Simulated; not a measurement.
# Al chain started as a zigzag: period, moment and channels by functional

How many channels does the Al chain started as a zigzag carry, and how sure is the answer?

Method: DFT PBE, plane waves, PAW; relaxation of a chain's period, in the first sound run; inputs show where later runs differ.

This is a report of a sequence of runs, with most program output left out.

In doubt: warnings of the run leave room for a lower electronic state (steps 2, 4, 6), so energies may not be the lowest and differences between runs may mislead.

## (1) The starting structure

The cell holds 2 atoms: 2 Al. Cell: a = 9.000 Å, b = 7.500 Å, c = 4.060 Å, α = 90.0°, β = 90.0°, γ = 90.0°. Vacuum lies along a and b. The structure's axis is c.

## (2) Relaxing the period, level PBE, cutoff 420 eV

Band widths follow the bond lengths, so the chain is relaxed first. The atoms and the third cell vector are free; the box across stays fixed as vacuum. Moments are seeded so that a magnetic state can form if it lies lower. A Fermi-Dirac smearing is set since the result may be a metal. The pressure printed is a third of the stress's trace over the whole box, vacuum included; only the stress along the axis is relaxed.

File input.yaml:

```yaml
crystal:
  lattice:
    - [9.0, 0.0, 0.0]
    - [0.0, 7.5, 0.0]
    - [0.0, 0.0, 4.059793032]
  atoms:
    - { symbol: Al, position: [0.440038049, 0.5, 0.0], spin: 0.5 }
    - { symbol: Al, position: [0.559961951, 0.5, 0.5], spin: 0.5 }
magnetization:
  spin_polarized: true
kpoints:
  mp_grid: { grid: [1, 1, 20] }
scf:
  occupations: { method: fermi_dirac, width: 0.05 }
hamiltonian:
  xc: pbe
relax:
  cell: { fix: [a, b, alpha, beta, gamma] }
  max_steps: 60
```

Command:

```
$ dft run input.yaml --threads 4 --pin off --max-ram 8192MiB --backend cpu --events-out ev --progress --plain --runs-dir out
```

Elapsed: 27 s, on 4 threads of Arm Neoverse V1, shared host; peak memory 0.46 GiB; 1.7 min of CPU time.

Step by step:

```csv
step,energy less that of the first step (eV),largest force component (eV/Å),pressure (GPa),volume (Å³)
1,0.0000,1.6536,1.71,274.04
2,-0.2917,0.7301,0.76,282.25
3,-0.3859,0.0904,0.07,289.49
4,-0.3951,0.1268,0.02,286.31
5,-0.4222,0.0196,-0.13,280.37
6,-0.5064,0.0502,-0.31,266.87
7,-0.6030,0.0808,-0.46,253.51
8,-0.7276,0.2854,-0.54,240.14
9,-0.8622,0.2486,-0.31,226.79
10,-1.0661,0.1780,-0.59,213.40
11,-1.3624,0.2648,-0.79,200.02
12,-1.6675,0.1833,-0.90,186.66
13,-1.8935,0.1148,-0.99,173.46
14,-1.9146,0.1131,1.03,160.12
15,-1.6563,2.2979,1.49,167.89
16,-1.9761,0.0895,-0.22,166.14
17,-1.9776,0.0038,-0.04,165.65
18,-1.9776,0.0009,-0.07,165.81
19*,-1.9768,0.0009,-0.08,165.81
```

Relaxation steps marked * repeat the geometry before them on a plane-wave basis chosen anew for their cell, so energy and pressure can jump there. Relaxation step 15 was tried and not accepted.

The run keeps the 8 symmetry operations that it works with, so distortions that break them were not tested.

```csv
cell as run,before,after,change
c (Å),4.060,2.456,-39.5 %
```

The atoms that moved most (Å, along periodic axes as changes of fractional coordinates times the final cell, across vacuum about the mean position):

```csv
atom,dx,dy,dz,length
Al1,-0.660,0.000,0.000,0.660
Al2,0.660,0.000,0.000,0.660
```

The relaxed structure:

```xyz
2
Lattice="9.0000 0.0000 0.0000 0.0000 7.5000 0.0000 0.0000 0.0000 2.4565" Properties=species:S:1:pos:R:3
Al    3.2998    3.7500    0.0000
Al    5.7002    3.7500    1.2282
```

This step gave:

```
energy at zero smearing    : -1072.8176 eV
cell length along the wire : 2.456 Å
```

The cell's length comes to 2.456 Å with no moment. That is -39 % against the start, more than a small adjustment.

The cell shrank by 39.5 % in its periodic edges. First to last step the energy falls by 1.977 eV, across changes of basis; the largest move, 0.66 Å, is that of Al1 and 1 other atom alike.

## (3) The perfect wire, level PBE, cutoff 420 eV

This step: DFT PBE, plane waves, PAW; channels and complex bands of a perfect chain.

At the relaxed period the Bloch states of the perfect chain are found at each energy: those that move forward count the open channels, and those that decay describe how a disturbance dies away inside the wire itself. An energy step of 0.035 eV is under the 0.039 eV that the program asks for its thermal average at 300 K.

File input.yaml:

```yaml
crystal:
  lattice:
    - [9.0, 0.0, 0.0]
    - [0.0, 7.5, 0.0]
    - [0.0, 0.0, 2.456487142]
  atoms:
    - { symbol: Al, position: [0.36664944, 0.5, 0.0] }
    - { symbol: Al, position: [0.63335056, 0.5, 0.5] }
kpoints:
  mp_grid: { grid: [1, 1, 33] }
  band_path: { path: ["Γ", Z], npoints: 60 }
scf:
  occupations: { method: fermi_dirac, width: 0.05 }
hamiltonian:
  xc: pbe
output:
  transmission:
    e_range: [-2, 2]
    de: 0.035
    kmesh: [1, 1]
    reduced_basis: true
    leads: [[0, 0]]
  dos: { projected: true, e_range: [-6, 4] }
  write_potential: true
  write_density: true
  volumetric_format: npy
  elf: true
```

The job ended after 17 s (4 threads; peak memory 0.55 GiB; 59 s of CPU time).

This step gave:

```yaml
energy_at_zero_smearing: -1072.8263 eV
channels_at_the_energy_nearest_the_fermi_level_one_spin: 2
conductance_of_the_lead_as_this_run_defines_it: 2.000 G₀
band_gap: 0 eV
```

Table of open channels of the lead, one spin by energy, zero at the Fermi level:

```csv
energy (eV),"open channels of the lead, one spin"
-2.000,2
-1.790,2
-1.615,2
-1.405,1
-1.195,2
-0.985,2
-0.810,2
-0.600,2
-0.390,2
-0.215,2
-0.005,2
0.205,2
0.415,2
0.590,4
0.800,4
1.010,5
1.185,5
1.395,5
1.605,5
1.815,5
```

The slowest values at each energy, most degenerate partners merged, listed up to 1.5 1/Å. The Im kz of the slowest decaying states by energy, zero at the Fermi level:

```csv
energy (eV),decay 1 (Å⁻¹),decay 2 (Å⁻¹),decay 3 (Å⁻¹),decay 4 (Å⁻¹)
-2.000,0.369,0.429,0.910,1.12
-1.790,0.278,0.352,0.877,1.10
-1.615,0.169,0.272,0.848,1.08
-1.405,0.0616,0.119,0.813,1.05
-1.195,0.0903,0.775,1.03,1.15
-0.985,0.106,0.736,0.999,1.13
-0.810,0.112,0.702,0.976,1.11
-0.600,0.115,0.658,0.947,1.08
-0.390,0.113,0.611,0.918,1.05
-0.215,0.107,0.569,0.892,1.03
-0.005,0.0949,0.514,0.861,1.00
0.205,0.0737,0.453,0.828,0.974
0.415,0.0295,0.382,0.794,0.945
0.590,0.310,0.764,0.919,0.968
0.800,0.191,0.727,0.888,0.939
1.010,0.688,0.855,0.908,0.963
1.185,0.654,0.826,0.882,0.938
1.395,0.610,0.790,0.849,0.908
1.605,0.562,0.753,0.816,0.877
1.815,0.510,0.713,0.780,0.845
```

The electronic bands at the labelled points (eV, zero at the Fermi level):

```csv
point,band 1,band 2,band 3,band 4,band 5,band 6,band 7
Γ,-8.13,-5.05,-1.51,-1.35,0.93,2.79,3.55
halfway,-6.64,-3.59,-0.05,0.08,2.37,4.01,4.25
Z,-2.47,-2.47,1.17,1.17,4.29,4.29,4.35
```

Valence density in the ca plane at fractional y = 0.500, with atoms of Al within 0.2 Å of it. It is the smooth field of the valence electrons, not physical close to the nuclei.

Ten even steps from '0' (0.00 e/Å³) to '9' (0.35 e/Å³), each cell a mean:
```
0000000000000
0000000000000
0000000000000
0000000000000
1111111111111
3333333333333
6665544445566
8886422224688
9986321123689
9986422224689
7777655556777
7777777777777
6667777777766
3346788887643
1224799997422
1225799997522
3345777777543
4444444444444
2222222222222
1111100001111
0000000000000
0000000000000
0000000000000
0000000000000
```
Columns run along c (2.5 Å), rows up along a (9.0 Å). Atoms in or near the plane, at fractional coordinates: Al at (0.00, 0.37), Al at (0.50, 0.63).

ELF in the ca plane at fractional y = 0.500, with atoms of Al within 0.2 Å of it. It is the smooth field of the valence electrons, not physical close to the nuclei.

Ten even steps from '_' (0.02) to '@' (0.94), each cell a mean:
```
__________________________
..........................
--------------------------
**********++++++++********
%%%%%%%%############%%%%%%
@@@@@@@@%%%%%%%%%%%%@@@@@@
@@@@@@@@%%**++++**%%@@@@@@
@@@@@@%%--__....__--%%@@@@
@@@@%%++__..++++..__++%%@@
%%%%%%++..________..++%%%%
######**++==----==++**####
##########################
++****################****
....::==##%%%%%%%%##==::..
--::__::**%%@@@@%%**::__::
--::__--%%@@@@@@@@%%--__::
..::++%%@@@@@@@@@@@@%%++::
##%%%%@@@@@@@@@@@@@@@@%%%%
%%%%%%%%%%%%%%%%%%%%%%%%%%
******################****
==========================
::::::::::::::::::::::::::
__________________________
__________________________
```
Columns run along c (2.5 Å), rows up along a (9.0 Å). Atoms in or near the plane, at fractional coordinates: Al at (0.00, 0.37), Al at (0.50, 0.63).

Electrostatic potential energy in the ca plane at fractional y = 0.500, with atoms of Al within 0.2 Å of it. With pseudopotentials it is smooth inside the atoms' cores, unlike the true potential.

Ten even steps from '0' (-20 eV) to '9' (3 eV), each cell a mean:
```
9999999999999
9999999999999
9999999999999
9999999999999
9999888888999
8887766667788
7764211112467
6530013310035
5410246642014
6530023320035
7764211112467
7766655556667
3345677776543
1101356653101
5520035530025
5420035530024
0001367763100
3446788887644
7788899998887
9999999999999
9999999999999
9999999999999
9999999999999
9999999999999
```
Columns run along c (2.5 Å; values clipped at the 3rd and 97th percentile), rows up along a (9.0 Å). Atoms in or near the plane, at fractional coordinates: Al at (0.00, 0.37), Al at (0.50, 0.63).

By hand: the program gives 2.2957 × 10^14 S/m² over the cell's cross-section of 67.50 Å² = 6.750 × 10^-19 m², so one cell conducts 1.550 × 10^-4 S. Divided by G0 = 2e²/h = 7.748 × 10^-5 S this is 2.00 G0, a resistance of 6.45 kΩ.

At the computed energy nearest the Fermi level there are 2 channels a spin, and the thermal average gives 2.00 G₀.

## (4) Relaxing the period

This step: DFT RPBE, plane waves, PAW; relaxation of a chain's period.

The relaxation is repeated under another functional. RPBE strengthens the exchange enhancement and tends to longer, weaker bonds than PBE.

File input.yaml:

```yaml
crystal:
  lattice:
    - [9.0, 0.0, 0.0]
    - [0.0, 7.5, 0.0]
    - [0.0, 0.0, 4.059793032]
  atoms:
    - { symbol: Al, position: [0.440038049, 0.5, 0.0], spin: 0.5 }
    - { symbol: Al, position: [0.559961951, 0.5, 0.5], spin: 0.5 }
magnetization:
  spin_polarized: true
kpoints:
  mp_grid: { grid: [1, 1, 20] }
scf:
  occupations: { method: fermi_dirac, width: 0.05 }
hamiltonian:
  xc: rpbe
relax:
  cell: { fix: [a, b, alpha, beta, gamma] }
  max_steps: 60
```

The job ended after 29 s (4 threads; peak memory 0.47 GiB; 1.8 min of CPU time).

Step by step:

```csv
step,energy less that of the first step (eV),largest force component (eV/Å),pressure (GPa),volume (Å³)
1,0.0000,1.7569,1.86,274.04
2,-0.3359,0.7511,0.83,283.43
3,-0.4299,0.2512,0.31,289.44
4,-0.4426,0.0495,-0.03,292.38
5,-0.4660,0.0732,-0.03,283.69
6,-0.4841,0.0200,-0.10,278.65
7,-0.5164,0.0876,-0.18,272.77
8,-0.6001,0.1255,-0.35,259.41
9,-0.7175,0.1715,-0.26,246.05
10,-0.8347,0.0269,-0.33,232.65
11,-1.0114,0.2047,-0.48,218.95
12,-1.2630,0.4399,-0.77,205.57
13,-1.5610,0.2768,-1.04,192.19
14,-1.8116,0.0436,-0.96,178.49
15,-1.9283,0.1289,-0.81,170.89
16,-1.7712,0.2369,2.38,157.23
17,-1.9559,0.0333,-0.27,167.80
18,-1.9579,0.0059,-0.01,166.53
19,-1.9580,0.0016,-0.05,166.73
20*,-1.9570,0.0015,-0.06,166.73
```

Relaxation steps marked * repeat the geometry before them on a plane-wave basis chosen anew for their cell, so energy and pressure can jump there. Relaxation step 16 was tried and not accepted.

Forces are held to the 8 operations that the run works with; a distortion that breaks them can't arise in this run.

```csv
cell as run,before,after,change
c (Å),4.060,2.470,-39.2 %
```

The atoms that moved most (Å, along periodic axes as changes of fractional coordinates times the final cell, across vacuum about the mean position):

```csv
atom,dx,dy,dz,length
Al1,-0.670,0.000,0.000,0.670
Al2,0.670,0.000,0.000,0.670
```

Final coordinates:

```cif
data_structure
_symmetry_space_group_name_H-M 'P 1'
_symmetry_Int_Tables_number 1
_cell_length_a 9.0000
_cell_length_b 7.5000
_cell_length_c 2.4700
_cell_angle_alpha 90.000
_cell_angle_beta 90.000
_cell_angle_gamma 90.000
_cell_volume 166.73
loop_
_atom_site_label
_atom_site_type_symbol
_atom_site_fract_x
_atom_site_fract_y
_atom_site_fract_z
_atom_site_occupancy
Al1 Al 0.36555 0.50000 0.00000 1
Al2 Al 0.63445 0.50000 0.50000 1
```

The cell's length comes to 2.470 Å, +0.6 % against the first run, with no moment. That is -39 % against the start, more than a small adjustment.

## (5) The perfect wire, level RPBE, cutoff 420 eV

This step: DFT RPBE, plane waves, PAW; channels and complex bands of a perfect chain.

The channels are counted again under RPBE, at the period that it gave.

File input.yaml:

```yaml
crystal:
  lattice:
    - [9.0, 0.0, 0.0]
    - [0.0, 7.5, 0.0]
    - [0.0, 0.0, 2.4700153498]
  atoms:
    - { symbol: Al, position: [0.365546719, 0.5, 0.0] }
    - { symbol: Al, position: [0.634453281, 0.5, 0.5] }
kpoints:
  mp_grid: { grid: [1, 1, 33] }
  band_path: { path: ["Γ", Z], npoints: 60 }
scf:
  occupations: { method: fermi_dirac, width: 0.05 }
hamiltonian:
  xc: rpbe
output:
  transmission:
    e_range: [-2, 2]
    de: 0.035
    kmesh: [1, 1]
    reduced_basis: true
    leads: [[0, 0]]
  dos: { projected: true, e_range: [-6, 4] }
```

The job ended after 19 s (4 threads; peak memory 0.57 GiB).

Open channels of the lead, one spin against energy, zero at the Fermi level:

energy (eV), open channels of the lead, one spin and a bar:
```
   -2.000       2.00 ############
   -1.895       2.00 ############
   -1.790       2.00 ############
   -1.685       2.00 ############
   -1.615       2.00 ############
   -1.510       0.00 
   -1.405       1.00 ######
   -1.300       2.00 ############
   -1.195       2.00 ############
   -1.090       2.00 ############
   -0.985       2.00 ############
   -0.915       2.00 ############
   -0.810       2.00 ############
   -0.705       2.00 ############
   -0.600       2.00 ############
   -0.495       2.00 ############
   -0.390       2.00 ############
   -0.285       2.00 ############
   -0.215       2.00 ############
   -0.110       2.00 ############
   -0.005       2.00 ############
    0.100       2.00 ############
    0.205       2.00 ############
    0.310       2.00 ############
    0.415       2.00 ############
    0.485       4.00 ########################
    0.590       4.00 ########################
    0.695       4.00 ########################
    0.800       4.00 ########################
    0.905       4.00 ########################
    1.010       5.00 ##############################
    1.115       5.00 ##############################
    1.185       5.00 ##############################
    1.290       5.00 ##############################
    1.395       5.00 ##############################
    1.500       5.00 ##############################
    1.605       5.00 ##############################
    1.710       5.00 ##############################
    1.815       5.00 ##############################
    1.885       5.00 ##############################
```

At the computed energy nearest the Fermi level there are 2 channels a spin, and the thermal average gives 2.00 G₀.

## (6) Relaxation of atoms and period, cutoff 500 eV

This step: DFT r2SCAN, plane waves, PAW; relaxation of a chain's period.

The relaxation is repeated under another functional. r2SCAN also reads the kinetic-energy density; it often gives larger moments and wider gaps than PBE, at a higher cost. Against the first PBE run of this kind, the cutoff is 500 eV against 420.

File input.yaml:

```yaml
crystal:
  lattice:
    - [9.0, 0.0, 0.0]
    - [0.0, 7.5, 0.0]
    - [0.0, 0.0, 4.059793032]
  atoms:
    - { symbol: Al, position: [0.440038049, 0.5, 0.0], spin: 0.5 }
    - { symbol: Al, position: [0.559961951, 0.5, 0.5], spin: 0.5 }
magnetization:
  spin_polarized: true
kpoints:
  mp_grid: { grid: [1, 1, 20] }
scf:
  occupations: { method: fermi_dirac, width: 0.05 }
hamiltonian:
  xc: r2scan
relax:
  cell: { fix: [a, b, alpha, beta, gamma] }
  max_steps: 60
```

It took 2.1 min on 4 threads; peak memory 1.2 GiB.

The steps of the relaxation:

```csv
step,energy less that of the first step (eV),largest force component (eV/Å),pressure (GPa),volume (Å³)
1,0.0000,1.5499,1.66,274.04
2,-0.2923,0.6374,0.86,282.66
3,-0.4002,0.0800,0.23,294.98
4,-0.4481,0.2995,0.12,305.20
5,-0.4943,0.3644,-0.03,314.52
6,-0.5209,0.1208,-0.03,324.84
7,-0.5333,0.0616,0.12,318.60
8,-0.5350,0.0042,0.05,319.52
9*,-0.5357,0.0036,0.06,319.52
```

Relaxation steps marked * repeat the geometry before them on a plane-wave basis chosen anew for their cell, so energy and pressure can jump there.

Forces are held to the 8 operations that the run works with; a distortion that breaks them can't arise in this run.

```csv
cell as run,before,after,change
c (Å),4.060,4.734,+16.6 %
```

The atoms that moved most (Å, along periodic axes as changes of fractional coordinates times the final cell, across vacuum about the mean position):

```csv
atom,dx,dy,dz,length
Al1,0.138,0.000,0.000,0.138
Al2,-0.138,0.000,0.000,0.138
```

The relaxed structure:

```xyz
2
Lattice="9.0000 0.0000 0.0000 0.0000 7.5000 0.0000 0.0000 0.0000 4.7337" Properties=species:S:1:pos:R:3
Al    4.0982    3.7500    0.0000
Al    4.9018    3.7500    2.3668
```

The cell's length comes to 4.734 Å, +92.7 % against the first run, with an absolute moment of 0.83 μB a cell. That is +17 % against the start, more than a small adjustment.

## (7) The perfect wire, level r2SCAN, cutoff 500 eV

This step: DFT r2SCAN, plane waves, PAW; channels and complex bands of a perfect chain.

The channels are counted again under r2SCAN, at the period that it gave. Its window is narrower, to save time.

File input.yaml:

```yaml
crystal:
  lattice:
    - [9.0, 0.0, 0.0]
    - [0.0, 7.5, 0.0]
    - [0.0, 0.0, 4.7336597241]
  atoms:
    - { symbol: Al, position: [0.455360724, 0.5, 0.0], spin: -0.07 }
    - { symbol: Al, position: [0.544639276, 0.5, 0.5], spin: -0.07 }
magnetization:
  spin_polarized: true
kpoints:
  mp_grid: { grid: [1, 1, 17] }
  band_path: { path: ["Γ", Z], npoints: 60 }
scf:
  occupations: { method: fermi_dirac, width: 0.05 }
hamiltonian:
  xc: r2scan
output:
  transmission:
    e_range: [-0.7, 0.7]
    de: 0.035
    kmesh: [1, 1]
    reduced_basis: true
    leads: [[0, 0]]
  dos: { projected: true, e_range: [-6, 4] }
```

It took 47 s on 4 threads; peak memory 1.1 GiB; 2.8 min of CPU time.

The open channels of the lead by energy, zero at the Fermi level:

```csv
energy (eV),spin up,spin down
-0.700,1,2
-0.630,1,2
-0.560,1,2
-0.490,1,2
-0.420,1,2
-0.350,1,2
-0.315,1,2
-0.245,1,2
-0.175,1,2
-0.105,1,2
-0.035,1,2
0.000,1,2
0.035,1,2
0.105,1,2
0.175,1,2
0.245,1,2
0.315,1,2
0.350,1,2
0.420,2,2
0.490,2,2
0.560,2,2
0.630,2,2
0.700,2,2
```

At the computed energy nearest the Fermi level there are 1 spin-up and 2 spin-down channels, and the thermal average gives 1.50 G₀.

[end of part 1 of 2]

[Logs are printed without paths, hosts, clocks, repeated set-up lines and the standing remarks that a program may print on its own settings, such as how far it seeks lower states.]

[Hosts, paths, dates, database ids (printed as entryN), source tags and the programs' standing remarks are cut or masked in the printed files.]
